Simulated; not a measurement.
## Stack of 1T-CrSe2 under Sc2CS2 MXene, unshifted in a perpendicular field

What dipole does a perpendicular field induce in the stack of 1T-CrSe2 under Sc2CS2 MXene, unshifted? A positive field points along +c.

Calculated with an electronic-structure code; plane-wave DFT, PBE-D3(BJ), built-in PAW, in the first sound run; inputs show where later runs differ.

This is a report of a sequence of runs, with most program output left out.

In doubt: Bader basins on short bonds can need a finer grid (steps 3, 8), which would bear on Bader charges.

## Step 1: Set-up

The cell holds 8 atoms: 2 Se, 1 Cr, 2 S, 2 Sc and 1 C. Its edges and angles: a = 3.218 Å, b = 3.218 Å, c = 55.835 Å, α = 90.0°, β = 90.0°, γ = 120.0°. Regions: layer 1: 1T-CrSe2, 3 atoms (2 Se and 1 Cr); layer 2: Sc2CS2 MXene, 5 atoms (2 S, 2 Sc and 1 C). Vacuum lies along c.

## Step 2: Relaxation

The starting cell is a guess, so the in-plane lattice and the atoms are relaxed first, with the slab cut off from its images along the normal.

input.yaml

```yaml
crystal:
  lattice:
    - [3.21804, 0.0, 0.0]
    - [-1.60902, 2.7869043904, 0.0]
    - [0.0, 0.0, 55.8351232072]
  atoms:
    - { symbol: Se, position: [0.6666666667, 0.3333333333, 0.3886442575] }
    - { symbol: Cr, position: [0.0, 0.0, 0.4179154845], spin: 3.0 }
    - { symbol: Se, position: [0.3333333333, 0.6666666667, 0.4471867115] }
    - { symbol: S, position: [0.3333333333, 0.6666666667, 0.501811826] }
    - { symbol: Sc, position: [0.6666666667, 0.3333333333, 0.5337858545] }
    - { symbol: C, position: [0.0, 0.0, 0.5565837843] }
    - { symbol: Sc, position: [0.3333333333, 0.6666666667, 0.5793817141] }
    - { symbol: S, position: [0.6666666667, 0.3333333333, 0.6113557425] }
  periodic: [true, true, false]
magnetization:
  spin_polarized: true
kpoints:
  mp_grid: { grid: [12, 12, 1] }
hamiltonian:
  xc: pbe
  dispersion: d3bj
scf:
  occupations: { method: fermi_dirac, width: 0.05 }
  convergence: { dr2_threshold: 1.0e-09 }
relax:
  f_tol: 0.004
  max_steps: 90
  cell: {}
output:
  write_potential: true
  write_density: true
  volumetric_format: npy
```

The run is started by

```bash
dft run input.yaml --threads 4 --pin off --max-ram 12288MiB --backend cpu --events-out ev --progress --plain --runs-dir out
```

Elapsed: 18 min, on 4 threads of Arm Neoverse V1, shared host; peak memory 1.8 GiB.

Step by step:

```
step  energy less that of the first step (eV)  largest force component (eV/Å)  volume (Å³)
   1                                   0.0000                          0.7293       500.75
   2                                  -0.2650                          0.5501       530.36
   3                                  -0.3164                          0.5001       545.21
   4                                  -0.3969                          0.3274       563.45
   5                                  -0.4296                          0.4035       575.49
   6                                  -0.5790                          0.5950       596.17
   7                                  -0.6164                          0.3445       585.51
   8                                  -0.6267                          0.4170       593.97
   9                                  -0.6714                          0.6765       598.89
  10                                  -0.6874                          1.1847       605.82
  11                                  -0.5488                          1.9545       609.29
  12                                  -0.7276                          0.5500       607.73
  13                                  -0.7568                          0.2046       618.66
  14                                  -0.7637                          0.0567       613.55
  15                                  -0.7641                          0.0150       613.13
  16                                  -0.7641                          0.0024       613.19
 17*                                  -0.8030                          0.0030       613.19
  18                                  -0.8051                          0.0302       619.32
  19                                  -0.8031                          0.1934       620.84
  20                                  -0.8052                          0.0063       620.18
  21                                  -0.8053                          0.0006       620.05
 22*                                  -0.8058                          0.0005       620.05
```

Relaxation steps marked * repeat the geometry before them on a plane-wave basis chosen anew for their cell, so energy and pressure can jump there. Relaxation steps 11, 19 were tried and not accepted.

The run keeps the 6 symmetry operations that it works with, so distortions that break them were not tested.

```
cell as run  before  after   change
      a (Å)   3.218  3.581  +11.3 %
      b (Å)   3.218  3.581  +11.3 %
```

The atoms that moved most (Å, along periodic axes as changes of fractional coordinates times the final cell, across vacuum about the mean position):

| atom | dx | dy | dz | length |
| --- | --- | --- | --- | --- |
| Se1 | 0.000 | 0.000 | 1.169 | 1.169 |
| S8 | 0.000 | 0.000 | -0.944 | 0.944 |
| Cr2 | 0.000 | 0.000 | 0.911 | 0.911 |
| C6 | 0.000 | 0.000 | -0.627 | 0.627 |
| Se3 | 0.000 | 0.000 | 0.617 | 0.617 |
| Sc7 | 0.000 | 0.000 | -0.522 | 0.522 |
| Sc5 | 0.000 | 0.000 | -0.429 | 0.429 |
| S4 | 0.000 | 0.000 | -0.176 | 0.176 |

This step gave:

```
energy at zero smearing : -20650.4667 eV
total moment            : 2.777 μB
site moments            : -0.06975, 2.605, -0.02940, 0.007753, -0.007490, -0.01330, 0.001315, -0.01741 μB
```

Site moment by atom:

```csv
atom,site moment (μB)
Se1,-0.07
Cr2,2.61
Se3,-0.03
S4,0.01
Sc5,-0.01
C6,-0.01
Sc7,0.00
S8,-0.02
```

The lattice constant a goes from 3.218 to 3.581 Å.

## Step 3: Single point, field 0

A sawtooth potential applies the field, turning back in the middle of the vacuum. With the dipole correction the typed value is the field outside the slab. The induced dipole is small, so the SCF threshold is tight.

The cell differs from the one that the last finished run ended in (c 55.835 → 28.322 Å).

input.yaml

```yaml
crystal:
  lattice:
    - [3.580918176, 0.0, 0.0]
    - [-1.790459088, 3.1011661093, 0.0]
    - [0.0, 0.0, 28.3223435103]
  atoms:
    - { symbol: Se, position: [0.6666666667, 0.3333333333, 0.3177703143], spin: -0.07 }
    - { symbol: Cr, position: [0.0, 0.0, 0.3663590674], spin: 2.61 }
    - { symbol: Se, position: [0.3333333333, 0.6666666667, 0.413683846], spin: -0.03 }
    - { symbol: S, position: [0.3333333333, 0.6666666667, 0.4933851746], spin: 0.01 }
    - { symbol: Sc, position: [0.6666666667, 0.3333333333, 0.5474840122], spin: -0.01 }
    - { symbol: C, position: [0.0, 0.0, 0.5854427818], spin: -0.01 }
    - { symbol: Sc, position: [0.3333333333, 0.6666666667, 0.6340667431] }
    - { symbol: S, position: [0.6666666667, 0.3333333333, 0.6822296857], spin: -0.02 }
magnetization:
  spin_polarized: true
kpoints:
  mp_grid: { grid: [18, 18, 1] }
  band_path:
    path: [[0, 0, 0], [0.5, 0, 0], [0.33333333, 0.33333333, 0], [0, 0, 0]]
    npoints: 16
hamiltonian:
  xc: pbe
  dispersion: d3bj
scf:
  occupations: { method: fermi_dirac, width: 0.05 }
  convergence: { dr2_threshold: 1.0e-10 }
efield:
  axis: 3
  dipole_correction: true
  ramp_position: 0.97
  ramp_width: 0.06
  amplitude: 0
output:
  dos: { projected: true, e_range: [-6, 5] }
  bader: true
  write_potential: true
  write_density: true
  volumetric_format: npy
  elf: true
```

Wall time 2 min (4 threads); peak memory 1.6 GiB.

This step gave:

* energy at zero smearing: -20650.4672 eV
* total moment: 2.794 μB
* site moments: -0.06985, 2.606, -0.02938, 0.007860, -0.006466, -0.007843, 0.001494, -0.01262 μB
* work function, upper face: 6.736 eV
* work function, lower face: 5.437 eV
* dipole along the normal: -0.07971 e·Å
* step between the vacuum levels: 1.299 eV

Running mean over a fixed 2.5 Å (it still follows the layers) of the planar mean; the ramp of the sawtooth is left out. Electron's electrostatic potential energy less the Fermi level against z:

```
z (Å)  electron's electrostatic potential energy less the Fermi level (eV)
    4                                                                 5.44
    5                                                                 5.44
    6                                                                 5.40
    7                                                                 4.74
    8                                                                 1.56
    9                                                                -2.95
   10                                                                -6.23
   11                                                                -6.20
   12                                                                -2.98
   13                                                                -2.14
   14                                                                -3.35
   15                                                                -6.29
   16                                                                -6.09
   17                                                                -5.87
   18                                                                -5.56
   19                                                                -4.25
   20                                                                 1.07
   21                                                                 5.45
   22                                                                 6.68
   23                                                                 6.73
   24                                                                 6.74
   25                                                                 6.74
```

The density of states has structure finer than the step of the table below, so its rows give means over 0.25 eV, whole bins alone (the curve runs from -6 to 1.99 eV). Peaks (eV: height): total -3.550: 10.6, -2.360: 15.0, -2.310: 11.6, -2.000: 14.5, -1.890: 12.1, -1.010: 22.2, -0.400: 10.9; up -3.550: 9.16, -2.360: 12.0, -2.200: 6.41, -1.010: 14.0, -0.680: 7.13, -0.490: 7.43, -0.350: 6.39; down -2.170: 7.22, -2.000: 9.00, -1.890: 9.49, -1.090: 8.09, -1.010: 8.19, -0.400: 7.48, 1.940: 8.11.

The density of states by energy, zero at the Fermi level; means over each step; values in states/eV a cell:

| energy (eV) | total | up | down |
| --- | --- | --- | --- |
| -5.75 | 4.78 | 1.86 | 2.92 |
| -5.50 | 2.94 | 1.23 | 1.71 |
| -5.25 | 1.21 | 0.444 | 0.768 |
| -5.00 | 0.828 | 0.437 | 0.391 |
| -4.75 | 0.896 | 0.483 | 0.412 |
| -4.50 | 1.05 | 0.604 | 0.445 |
| -4.25 | 2.40 | 1.49 | 0.907 |
| -4.00 | 3.40 | 2.09 | 1.32 |
| -3.75 | 4.41 | 2.34 | 2.08 |
| -3.50 | 6.22 | 3.74 | 2.48 |
| -3.25 | 4.00 | 1.57 | 2.44 |
| -3.00 | 4.86 | 1.84 | 3.02 |
| -2.75 | 5.00 | 3.26 | 1.74 |
| -2.50 | 5.94 | 3.79 | 2.15 |
| -2.25 | 9.51 | 5.03 | 4.47 |
| -2.00 | 10.4 | 4.02 | 6.37 |
| -1.75 | 5.24 | 2.41 | 2.82 |
| -1.50 | 3.55 | 1.54 | 2.00 |
| -1.25 | 7.39 | 4.31 | 3.08 |
| -1.00 | 12.0 | 7.57 | 4.47 |
| -0.75 | 5.66 | 3.41 | 2.25 |
| -0.50 | 6.56 | 4.09 | 2.47 |
| -0.25 | 7.18 | 4.35 | 2.84 |
| 0.00 | 4.21 | 2.16 | 2.05 |
| 0.25 | 1.93 | 1.04 | 0.893 |
| 0.50 | 4.00 | 1.91 | 2.08 |
| 0.75 | 1.57 | 0.903 | 0.672 |
| 1.00 | 1.46 | 0.523 | 0.940 |
| 1.25 | 1.78 | 0.374 | 1.40 |
| 1.50 | 4.12 | 1.31 | 2.80 |
| 1.75 | 3.96 | 2.79 | 1.17 |

Projected DOS per atom over height of the atomic layer and energy from the Fermi level. Layers: Se Cr Se S Sc C Sc S from below.

Ten even steps from '0' (0.00 states/eV) to '9' (3.04 states/eV), each cell a mean:
```
18102010
16100000
02000000
02010000
02110100
00001303
13102713
15001412
26112549
23100113
43141113
53142327
33131114
32120112
22230000
43440000
31220000
10110000
00100000
00100000
00420000
11650000
```
Columns: height of the atomic layer (Å) from 9 to 19.3 (not evenly spaced); rows upwards: energy from the Fermi level (eV) from -5.96 to 1.96.

Projected DOS per atom, spin up over height of the atomic layer and energy from the Fermi level. Layers: Se Cr Se S Sc C Sc S from below.

Values in states/eV, 22 rows by 8 columns, each cell a mean:
```
0.32 0.48 0.34 0.12 0.39 0.11 0.33 0.11
0.26 0.45 0.21 0.04 0.02 0.02 0.01 0.01
0.09 0.15 0.07 0.06 0.02 0.03 0.02 0.01
0.15 0.31 0.17 0.19 0.07 0.08 0.03 0.03
0.16 0.29 0.19 0.21 0.12 0.17 0.02 0.14
0.22 0.22 0.20 0.09 0.27 0.52 0.09 0.55
0.47 1.04 0.36 0.15 0.41 1.20 0.28 0.63
0.29 1.47 0.16 0.07 0.20 0.62 0.22 0.41
0.43 1.96 0.13 0.15 0.31 0.86 0.72 1.50
0.28 0.94 0.11 0.09 0.11 0.26 0.21 0.62
0.24 0.63 0.14 0.59 0.20 0.30 0.17 0.53
0.60 0.71 0.21 0.87 0.33 0.50 0.32 1.05
0.63 0.81 0.26 0.72 0.23 0.24 0.23 0.69
0.60 0.55 0.07 0.24 0.08 0.15 0.18 0.41
0.36 0.33 0.13 0.41 0.08 0.07 0.04 0.06
0.65 0.98 0.89 0.74 0.14 0.07 0.02 0.02
0.60 0.44 0.31 0.44 0.08 0.03 0.01 0.01
0.30 0.23 0.27 0.24 0.03 0.01 0.00 0.00
0.06 0.10 0.26 0.06 0.01 0.00 0.00 0.00
0.04 0.08 0.24 0.06 0.01 0.00 0.00 0.00
0.05 0.14 0.58 0.21 0.03 0.01 0.00 0.00
0.20 0.27 1.04 0.79 0.11 0.04 0.01 0.00
```
Columns: height of the atomic layer (Å) from 9 to 19.3 (not evenly spaced); rows upwards: energy from the Fermi level (eV) from -5.96 to 1.96.

Projected DOS per atom, spin down over height of the atomic layer and energy from the Fermi level. Layers: Se Cr Se S Sc C Sc S from below.

Ten even steps from '_' (0.00 states/eV) to '@' (2.02 states/eV), each cell a mean:
```
__@@____..__..__
__%%..__________
__--____________
__..____________
__::....________
________..::__--
________..++..::
________..--..::
..______..==--##
..__....______::
**::..==....__::
==::..--..::..++
::____..__....--
::....::____..::
::..----________
--....::________
::__..::________
____..__________
____..__________
____..__________
____==::________
....====________
```
Columns: height of the atomic layer (Å) from 9 to 19.3 (not evenly spaced); rows upwards: energy from the Fermi level (eV) from -5.96 to 1.96.

Deep bands are left out, so band numbers here count from the lowest band kept and differ from the log's. The electronic bands at the labelled points (eV, zero at the Fermi level; # counts the bands kept):

| point | up #14 | up #15 | up #16 | up #17 | down #11 | down #12 | down #13 | down #14 |
| --- | --- | --- | --- | --- | --- | --- | --- | --- |
| Γ | -0.11 | -0.11 | 0.71 | 0.71 | -0.11 | -0.11 | 0.71 | 0.71 |
| halfway | -0.40 | -0.28 | 0.01 | 0.08 | -1.02 | -0.88 | -0.09 | -0.02 |
| M | -1.00 | -0.82 | -0.51 | -0.28 | -1.03 | -1.01 | -0.55 | -0.27 |
| halfway | -0.95 | -0.66 | -0.56 | -0.38 | -1.43 | -1.12 | -0.62 | -0.42 |
| K | -0.99 | -0.66 | -0.49 | -0.36 | -1.67 | -1.23 | -0.65 | -0.40 |
| halfway | -0.56 | -0.50 | -0.22 | 0.09 | -1.13 | -1.07 | -0.49 | 0.00 |
| Γ | -0.11 | -0.11 | 0.71 | 0.71 | -0.11 | -0.11 | 0.71 | 0.71 |

Spin density in the ca plane at fractional y = 0.333, with atoms of Se and Sc and S within 0.2 Å of it.

Ten even steps from '0' (-0.03 e/Å³) to '9' (0.13 e/Å³), each cell a mean:
```
11111100123321111111111111111111111111111111
11122100011211111111111111111111111111111111
11223332001111111111111111111111111111111111
11223221001111111111111111111111111111111111
11122100012221111111111111111111111111111111
11111101234421111111111111111111111111111111
11111112478532111111111111111111111111111111
11111112489622111111111111111111111111111111
11111111356532111111111111111111111111111111
```
Columns run along c (16.0 Å, from fractional 0.24 to 0.80 of the cell), rows up along a (3.6 Å). Atoms in or near the plane, at fractional coordinates: Se at (0.32, 0.67), Sc at (0.55, 0.67), S at (0.68, 0.67).

ELF in the ca plane at fractional y = 0.333, with atoms of Se and Sc and S within 0.2 Å of it. It is the smooth field of the valence electrons, not physical close to the nuclei.

Values, 5 rows by 16 columns, each cell a mean:
```
0.00 0.00 0.00 0.00 0.02 0.32 0.77 0.73 0.55 0.21 0.29 0.11 0.35 0.34 0.37 0.22
0.00 0.00 0.00 0.00 0.06 0.50 0.85 0.36 0.60 0.10 0.03 0.02 0.05 0.48 0.49 0.09
0.00 0.00 0.00 0.00 0.03 0.34 0.78 0.71 0.56 0.20 0.26 0.10 0.32 0.36 0.39 0.21
0.00 0.00 0.00 0.00 0.00 0.04 0.24 0.42 0.23 0.42 0.69 0.32 0.78 0.30 0.42 0.50
0.00 0.00 0.00 0.00 0.00 0.03 0.21 0.39 0.21 0.43 0.71 0.33 0.79 0.32 0.44 0.50
```
Columns run along c (16.0 Å, from fractional 0.06 to 0.62 of the cell), rows up along a (3.6 Å). Atoms in or near the plane, at fractional coordinates: Se at (0.32, 0.67), Sc at (0.55, 0.67).

Valence density in the ca plane at fractional y = 0.333, with atoms of Se and Sc and S within 0.2 Å of it. It is the smooth field of the valence electrons, not physical close to the nuclei.

Values in e/Å³, 5 rows by 16 columns, each cell a mean:
```
 1  2  0  0  0  0  0  2  0  0  0  1  0  0  0  0
 6 14  0  0  0  0  0  6  2  0  1  1  0  0  0  0
 1  2  0  0  0  0  0  2  1  0  0  1  0  0  0  0
 0  0  0  0  0  0  0  0  0  0  0  0  0  0  0  0
 0  0  0  0  0  0  0  0  0  0  0  0  0  0  0  0
```
Columns run along c (16.0 Å, from fractional 0.28 to 0.85 of the cell), rows up along a (3.6 Å). Atoms in or near the plane, at fractional coordinates: Se at (0.32, 0.67), Sc at (0.55, 0.67), S at (0.68, 0.67).

The work function of the upper face is 6.74 eV.

## Step 4: Single point, field 0.05 V/Å

input.yaml, as its differences from that of step 3:

```diff
@@ -32,6 +32,4 @@
   ramp_width: 0.06
-  amplitude: 0
+  amplitude: 0.05
 output:
-  dos: { projected: true, e_range: [-6, 5] }
-  bader: true
   write_potential: true
@@ -39,2 +37 @@
   volumetric_format: npy
-  elf: true
```

Elapsed: 95 s, on 4 threads; peak memory 1.6 GiB.

The dipole is -0.0417 e·Å, 0.0380 e·Å from its value without field.

## Step 5: Single point, field -0.05 V/Å

input.yaml, as its differences from that of step 4:

```diff
@@ -32,3 +32,3 @@
   ramp_width: 0.06
-  amplitude: 0.05
+  amplitude: -0.05
 output:
```

Wall time 95 s (4 threads); peak memory 1.6 GiB; 6.2 min of CPU time.

The dipole is -0.118 e·Å, -0.0380 e·Å from its value without field.

## Step 6: Atoms held, field 0.1 V/Å

input.yaml, as its differences from that of step 5:

```diff
@@ -30,5 +30,5 @@
   dipole_correction: true
-  ramp_position: 0.97
-  ramp_width: 0.06
-  amplitude: -0.05
+  ramp_position: 0.9559
+  ramp_width: 0.083
+  amplitude: 0.1
 output:
```

Run time: 94 s. Hardware: 4 threads; peak memory 1.6 GiB.

The dipole is -0.00376 e·Å, 0.0760 e·Å from its value without field.

## Step 7: Atoms held, field 0.2 V/Å

input.yaml, as its differences from that of step 6:

```diff
@@ -32,3 +32,3 @@
   ramp_width: 0.083
-  amplitude: 0.1
+  amplitude: 0.2
 output:
```

It took 95 s on 4 threads; peak memory 1.6 GiB; 6.2 min of CPU time.

The dipole is 0.0722 e·Å, 0.152 e·Å from its value without field.

## Step 8: Atoms held, field 0.3 V/Å

input.yaml, as its differences from that of step 7:

```diff
@@ -30,6 +30,8 @@
   dipole_correction: true
-  ramp_position: 0.9559
-  ramp_width: 0.083
-  amplitude: 0.2
+  ramp_position: 0.9533
+  ramp_width: 0.088
+  amplitude: 0.3
 output:
+  dos: { projected: true, e_range: [-6, 5] }
+  bader: true
   write_potential: true
@@ -37 +39,2 @@
   volumetric_format: npy
+  elf: true
```

Elapsed: 1.9 min, on 4 threads; peak memory 1.6 GiB.

The dipole is 0.148 e·Å, 0.228 e·Å from its value without field.

[end of part 1 of 2]

[Logs are printed without paths, hosts, clocks, repeated set-up lines and the standing remarks that a program may print on its own settings, such as how far it seeks lower states.]

[Hosts, paths, dates, database ids (printed as entryN), source tags and the programs' standing remarks are cut or masked in the printed files.]

[Maps of the electrostatic potential energy from the program leave out the sawtooth potential of an applied field or a dipole correction, so their vacuum need not be flat; planar profiles and work functions include it.]
